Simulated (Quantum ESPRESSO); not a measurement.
# Band extrema and thermoelectric coefficients of LaP (invented, zincblende type), part 3 of 7

How do electrons and holes move in LaP (invented, zincblende type)? Find the band edges, their curvature and the transport coefficients against doping.

Quantum ESPRESSO 7.5; DFT PBE, scalar-relativistic, plane waves, SSSP efficiency pseudopotentials.

So far, gap on the ground-state mesh (eV): step 2 (a first look on a coarse mesh) 1.42; step 3 (relaxing the structure) 1.55. The relaxed cell has a = 6.628 Å (conventional setting).

## (4) Ground state

The self-consistent density of the unstrained cell, on which its band runs build.

The input, scf.in:

```
&control
   calculation = 'scf'
   prefix = 'x'
   outdir = './tmp'
   pseudo_dir = './pseudo'
   tprnfor = .true.
   tstress = .true.
/
&system
   ibrav = 0
   nat = 2
   ntyp = 2
   ecutwfc = 45.0
   ecutrho = 360.0
   occupations = 'fixed'
   nbnd = 10
/
&electrons
   conv_thr = 1.0d-12
   mixing_beta = 0.7
   electron_maxstep = 100
/
ATOMIC_SPECIES
 La    138.9055  La.upf
 P      30.9738  P.upf
CELL_PARAMETERS angstrom
     0.000000000    3.314204401    3.314204401
     3.314204401    0.000000000    3.314204401
     3.314204401    3.314204401    0.000000000
ATOMIC_POSITIONS crystal
 La     0.000000000   0.000000000   0.000000000
 P      0.250000000   0.250000000   0.250000000
K_POINTS automatic
 6 6 6 0 0 0
```

The run is started by

```bash
> OMP_NUM_THREADS=1 mpirun -n 4 pw.x -nk 4 -in scf.in > scf.out
```

Log:

```text
[banner, memory and clock lines left out]
Program PWSCF v.7.5

     file La.upf: wavefunction(s)  6S 0P 5D 0D 4F 0F renormalized
     Message from routine setup:
     using ibrav=0 with symmetry is DISCOURAGED, use correct ibrav instead

     G-vector sticks info

     bravais-lattice index     =            0
     lattice parameter (alat)  =       8.8571  a.u.
     unit-cell volume          =     491.3200 (a.u.)^3
     number of atoms/cell      =            2
     number of atomic types    =            2
     number of electrons       =        16.00
     number of Kohn-Sham states=           10
     kinetic-energy cutoff     =      45.0000  Ry
     charge density cutoff     =     360.0000  Ry
     scf convergence threshold =      1.0E-12
     mixing beta               =       0.7000
     number of iterations used =            8  plain     mixing
     Exchange-correlation= PBE
                           (   1   4   3   4   0   0   0)

     celldm(1)=   8.857133  celldm(2)=   0.000000  celldm(3)=   0.000000
     celldm(4)=   0.000000  celldm(5)=   0.000000  celldm(6)=   0.000000

     crystal axes: (cart. coord. in units of alat)
               a(1) = (   0.000000   0.707107   0.707107 )
               a(2) = (   0.707107   0.000000   0.707107 )
               a(3) = (   0.707107   0.707107   0.000000 )

     reciprocal axes: (cart. coord. in units 2 pi/alat)
               b(1) = ( -0.707107  0.707107  0.707107 )
               b(2) = (  0.707107 -0.707107  0.707107 )
               b(3) = (  0.707107  0.707107 -0.707107 )

     PseudoPot. # 1 for La read from file:
     ./pseudo/La.upf
     Pseudo is Projector augmented-wave + core cor, Zval = 11.0
     Shape of augmentation charge: BESSEL
     Using radial grid of 1101 points,  8 beta functions with:
                l(1) =   0
                l(2) =   0
                l(3) =   1
                l(4) =   1
                l(5) =   2
                l(6) =   2
                l(7) =   3
                l(8) =   3
     Q(r) pseudized with 0 coefficients

     PseudoPot. # 2 for P  read from file:
     ./pseudo/P.upf
     Pseudo is Ultrasoft + core correction, Zval =  5.0
     Using radial grid of 1147 points,  6 beta functions with:
                l(1) =   0
                l(2) =   0
                l(3) =   1
                l(4) =   1
                l(5) =   2
                l(6) =   2
     Q(r) pseudized with 0 coefficients

     atomic species   valence    mass     pseudopotential
     La               11.00   138.90550     La( 1.00)
     P                 5.00    30.97380     P ( 1.00)

     24 Sym. Ops. (no inversion) found

   Cartesian axes

     site n.     atom                  positions (alat units)
         1        La     tau(   1) = (   0.0000000   0.0000000   0.0000000  )
         2        P      tau(   2) = (   0.3535534   0.3535534   0.3535534  )

     number of k points=    16
                       cart. coord. in units 2pi/alat
        k(    1) = (   0.0000000   0.0000000   0.0000000), wk =   0.0092593
        k(    2) = (   0.1178511   0.1178511  -0.1178511), wk =   0.0740741
        k(    3) = (   0.2357023   0.2357023  -0.2357023), wk =   0.0740741
        k(    4) = (  -0.3535534  -0.3535534   0.3535534), wk =   0.0370370
        k(    5) = (   0.2357023   0.0000000  -0.0000000), wk =   0.0555556
        k(    6) = (   0.3535534   0.1178511  -0.1178511), wk =   0.2222222
        k(    7) = (  -0.2357023  -0.4714045   0.4714045), wk =   0.2222222
        k(    8) = (  -0.1178511  -0.3535534   0.3535534), wk =   0.2222222
        k(    9) = (   0.0000000  -0.2357023   0.2357023), wk =   0.1111111
        k(   10) = (   0.4714045   0.0000000  -0.0000000), wk =   0.0555556
        k(   11) = (  -0.1178511  -0.5892557   0.5892557), wk =   0.2222222
        k(   12) = (  -0.0000000  -0.4714045   0.4714045), wk =   0.1111111
        k(   13) = (  -0.7071068   0.0000000   0.0000000), wk =   0.0277778
        k(   14) = (  -0.2357023  -0.4714045   0.7071068), wk =   0.2222222
        k(   15) = (  -0.1178511  -0.3535534   0.5892557), wk =   0.2222222
        k(   16) = (  -0.7071068   0.2357023   0.0000000), wk =   0.1111111

     Dense  grid:    56833 G-vectors     FFT dimensions: (  54,  54,  54)

     Smooth grid:    19987 G-vectors     FFT dimensions: (  40,  40,  40)

     Initial potential from superposition of free atoms

     starting charge      15.9913, renormalised to      16.0000

     negative rho (up, down):  3.651E-05 0.000E+00
     Starting wfcs are   36 randomized atomic wfcs
     Checking if some PAW data can be deallocated...

     per-process dynamical memory:    51.6 Mb

     Self-consistent Calculation

     iteration #  1     ecut=    45.00 Ry     beta= 0.70
     Davidson diagonalization with overlap
     ethr =  1.00E-02,  avg # of iterations =  1.6

     negative rho (up, down):  1.072E-04 0.000E+00

     total energy              =    -472.34194669 Ry
     estimated scf accuracy    <       0.23826970 Ry

     iteration #  2     ecut=    45.00 Ry     beta= 0.70
     Davidson diagonalization with overlap
     ethr =  1.49E-03,  avg # of iterations =  4.8

     negative rho (up, down):  3.279E-05 0.000E+00

     total energy              =    -472.40568166 Ry
     estimated scf accuracy    <       0.14121153 Ry

     iteration #  3     ecut=    45.00 Ry     beta= 0.70
     Davidson diagonalization with overlap
     ethr =  8.83E-04,  avg # of iterations =  2.9

     negative rho (up, down):  3.071E-05 0.000E+00

     total energy              =    -472.41993191 Ry
     estimated scf accuracy    <       0.01256756 Ry

     iteration #  4     ecut=    45.00 Ry     beta= 0.70
     Davidson diagonalization with overlap
     ethr =  7.85E-05,  avg # of iterations =  9.8

     negative rho (up, down):  6.316E-05 0.000E+00

     total energy              =    -472.42739415 Ry
     estimated scf accuracy    <       0.03607646 Ry

     iteration #  5     ecut=    45.00 Ry     beta= 0.70
     Davidson diagonalization with overlap
     ethr =  7.85E-05,  avg # of iterations =  6.4

     negative rho (up, down):  6.576E-05 0.000E+00

     total energy              =    -472.43907203 Ry
     estimated scf accuracy    <       0.00791490 Ry

     iteration #  6     ecut=    45.00 Ry     beta= 0.70
     Davidson diagonalization with overlap
     ethr =  4.95E-05,  avg # of iterations =  2.0

     negative rho (up, down):  4.218E-05 0.000E+00

     total energy              =    -472.43901731 Ry
     estimated scf accuracy    <       0.00139075 Ry

     iteration #  7     ecut=    45.00 Ry     beta= 0.70
     Davidson diagonalization with overlap
[...]
negative rho (up, down):  6.082E-05 0.000E+00

     total energy              =    -472.44027086 Ry
     estimated scf accuracy    <       0.00001412 Ry

     iteration # 12     ecut=    45.00 Ry     beta= 0.70
     Davidson diagonalization with overlap
     ethr =  8.83E-08,  avg # of iterations =  1.6

     negative rho (up, down):  6.726E-05 0.000E+00

     total energy              =    -472.44025649 Ry
     estimated scf accuracy    <       0.00002212 Ry

     iteration # 13     ecut=    45.00 Ry     beta= 0.70
     Davidson diagonalization with overlap
     ethr =  8.83E-08,  avg # of iterations =  5.8

     negative rho (up, down):  7.069E-05 0.000E+00

     total energy              =    -472.44028062 Ry
     estimated scf accuracy    <       0.00000982 Ry

     iteration # 14     ecut=    45.00 Ry     beta= 0.70
     Davidson diagonalization with overlap
     ethr =  6.14E-08,  avg # of iterations =  4.6

     negative rho (up, down):  7.417E-05 0.000E+00

     total energy              =    -472.44030461 Ry
     estimated scf accuracy    <       0.00006101 Ry

     iteration # 15     ecut=    45.00 Ry     beta= 0.70
     Davidson diagonalization with overlap
     ethr =  6.14E-08,  avg # of iterations =  4.1

     negative rho (up, down):  7.075E-05 0.000E+00

     total energy              =    -472.44029059 Ry
     estimated scf accuracy    <       0.00012906 Ry

     iteration # 16     ecut=    45.00 Ry     beta= 0.70
     Davidson diagonalization with overlap
     ethr =  6.14E-08,  avg # of iterations =  1.6

[...]
total energy              =    -472.44029344 Ry
     estimated scf accuracy    <       0.00009855 Ry

[...]
total energy              =    -472.44026764 Ry
[...]
iteration # 29     ecut=    45.00 Ry     beta= 0.70
     Davidson diagonalization with overlap
     ethr =  5.02E-11,  avg # of iterations =  4.9

[...]
total energy              =    -472.44026764 Ry
     estimated scf accuracy    <          6.7E-10 Ry

     iteration # 30     ecut=    45.00 Ry     beta= 0.70
     Davidson diagonalization with overlap
     ethr =  4.21E-12,  avg # of iterations =  7.0

[...]
total energy              =    -472.44026764 Ry
     estimated scf accuracy    <          3.7E-09 Ry

     iteration # 31     ecut=    45.00 Ry     beta= 0.70
     Davidson diagonalization with overlap
     ethr =  4.21E-12,  avg # of iterations =  4.0

     negative rho (up, down):  8.805E-05 0.000E+00

     total energy              =    -472.44026764 Ry
     estimated scf accuracy    <          6.8E-10 Ry

     iteration # 32     ecut=    45.00 Ry     beta= 0.70
     Davidson diagonalization with overlap
     ethr =  4.21E-12,  avg # of iterations =  1.4

     negative rho (up, down):  8.810E-05 0.000E+00

     total energy              =    -472.44026764 Ry
     estimated scf accuracy    <          3.4E-10 Ry

     iteration # 33     ecut=    45.00 Ry     beta= 0.70
     Davidson diagonalization with overlap
     ethr =  2.11E-12,  avg # of iterations =  4.8

     negative rho (up, down):  8.809E-05 0.000E+00

     total energy              =    -472.44026764 Ry
     estimated scf accuracy    <          2.4E-11 Ry

     iteration # 34     ecut=    45.00 Ry     beta= 0.70
     Davidson diagonalization with overlap
     ethr =  1.48E-13,  avg # of iterations =  4.8

     negative rho (up, down):  8.813E-05 0.000E+00

     total energy              =    -472.44026764 Ry
     estimated scf accuracy    <          3.6E-12 Ry

     iteration # 35     ecut=    45.00 Ry     beta= 0.70
     Davidson diagonalization with overlap
     ethr =  1.00E-13,  avg # of iterations =  4.1

     negative rho (up, down):  8.812E-05 0.000E+00

     total energy              =    -472.44026764 Ry
     estimated scf accuracy    <          5.9E-12 Ry

     iteration # 36     ecut=    45.00 Ry     beta= 0.70
     Davidson diagonalization with overlap
     ethr =  1.00E-13,  avg # of iterations =  1.9

     negative rho (up, down):  8.813E-05 0.000E+00

     End of self-consistent calculation

          k = 0.0000 0.0000 0.0000 (  2445 PWs)   bands (ev):

   -26.1760  -9.8301  -9.8301  -9.8301  -2.6973   4.4589   4.4589   4.4589
     7.4555   8.5537

          k = 0.1179 0.1179-0.1179 (  2535 PWs)   bands (ev):

   -26.1723  -9.9103  -9.8393  -9.8393  -2.5443   4.3132   4.5709   4.5709
     7.8658   8.3859

          k = 0.2357 0.2357-0.2357 (  2497 PWs)   bands (ev):

   -26.1649 -10.0624  -9.8577  -9.8577  -2.2660   4.3729   4.7691   4.7691
     8.1646   8.3257

          k =-0.3536-0.3536 0.3536 (  2512 PWs)   bands (ev):

   -26.1612 -10.1348  -9.8668  -9.8668  -2.1428   4.5930   4.8492   4.8492
     8.1694   8.3942

          k = 0.2357 0.0000-0.0000 (  2541 PWs)   bands (ev):

   -26.1710  -9.9153  -9.8531  -9.8531  -2.4926   4.1372   4.6923   4.6923
     7.8836   8.0723

          k = 0.3536 0.1179-0.1179 (  2514 PWs)   bands (ev):

   -26.1649 -10.0285  -9.8770  -9.8737  -2.2554   4.1019   4.8900   4.9334
     7.7408   8.2800

          k =-0.2357-0.4714 0.4714 (  2496 PWs)   bands (ev):

   -26.1600 -10.1137  -9.9072  -9.8805  -2.0840   4.4482   4.9134   5.0347
     7.8489   8.3233

          k =-0.1179-0.3536 0.3536 (  2497 PWs)   bands (ev):

   -26.1612 -10.0906  -9.9140  -9.8669  -2.1254   4.5310   4.7749   4.9266
     8.0248   8.2069

          k = 0.0000-0.2357 0.2357 (  2511 PWs)   bands (ev):

   -26.1674  -9.9899  -9.8808  -9.8463  -2.3494   4.2498   4.6990   4.7591
     8.1154   8.1245

          k = 0.4714 0.0000-0.0000 (  2494 PWs)   bands (ev):

   -26.1612 -10.0734  -9.8987  -9.8987  -2.1167   3.8427   5.2767   5.2767
     7.2822   8.3722

          k =-0.1179-0.5893 0.5893 (  2500 PWs)   bands (ev):

   -26.1576 -10.1174  -9.9368  -9.9078  -1.9870   3.9973   5.3929   5.4450
     7.3364   8.3108

          k =-0.0000-0.4714 0.4714 (  2512 PWs)   bands (ev):

   -26.1575 -10.0983  -9.9737  -9.8920  -1.9853   4.4182   5.0601   5.2595
     7.3465   8.3129

          k =-0.7071 0.0000 0.0000 (  2498 PWs)   bands (ev):

   -26.1563 -10.1472  -9.9213  -9.9213  -1.9489   3.7922   5.6758   5.6758
     7.3073   8.2850

          k =-0.2357-0.4714 0.7071 (  2492 PWs)   bands (ev):

   -26.1600 -10.0823  -9.9327  -9.8879  -2.0729   4.2189   4.9312   5.2583
     7.6365   8.2329

          k =-0.1179-0.3536 0.5893 (  2494 PWs)   bands (ev):

   -26.1575 -10.1027  -9.9600  -9.9013  -1.9852   4.6167   4.6708   5.4472
     7.3995   8.2705

          k =-0.7071 0.2357 0.0000 (  2520 PWs)   bands (ev):

   -26.1563 -10.1164  -9.9544  -9.9226  -1.9407   4.1893   5.1325   5.6813
     7.2296   8.2508

     highest occupied, lowest unoccupied level (ev):     5.6813    7.2296

!    total energy              =    -472.44026764 Ry
     estimated scf accuracy    <          5.4E-14 Ry

     The total energy is the sum of the following terms:
     one-electron contribution =     -14.42922416 Ry
     hartree contribution      =      13.58141805 Ry
     xc contribution           =     -17.50352084 Ry
     ewald contribution        =     -60.48301470 Ry
     one-center paw contrib.   =    -393.60592598 Ry

     convergence has been achieved in  36 iterations

     negative rho (up, down):  8.813E-05 0.000E+00

     Forces acting on atoms (cartesian axes, Ry/au):

     atom    1 type  1   force =     0.00000000    0.00000000    0.00000000
     atom    2 type  2   force =     0.00000000   -0.00000000    0.00000000

     Total force =     0.000000     Total SCF correction =     0.000000

     Computing stress (Cartesian axis) and pressure

     negative rho (up, down):  8.813E-05 0.000E+00
          total   stress  (Ry/bohr**3)                   (kbar)     P=       -0.05
  -0.00000033  -0.00000000   0.00000000           -0.05       -0.00        0.00
  -0.00000000  -0.00000033   0.00000000           -0.00       -0.05        0.00
   0.00000000   0.00000000  -0.00000033            0.00        0.00       -0.05

     XML data file, charge density, pseudopotentials, collected wavefunctions
```

The job ended after 28 s (4 MPI ranks of Arm Neoverse V2, shared host; peak memory 0.2 GiB; 1.9 min of CPU time).

At this level the gap is 1.55 eV on the k-mesh of the self-consistent run, which can miss the band edges.

(Continued in part 4 of 7.)

[Launcher and loader lines and one remark on files are left out of these logs.]

[Logs are printed without paths, hosts, clocks, repeated set-up lines and the standing remarks that a program may print on its own settings, such as how far it seeks lower states.]

[Hosts, paths, dates, database ids (printed as entryN), source tags and the programs' standing remarks are cut or masked in the printed files.]
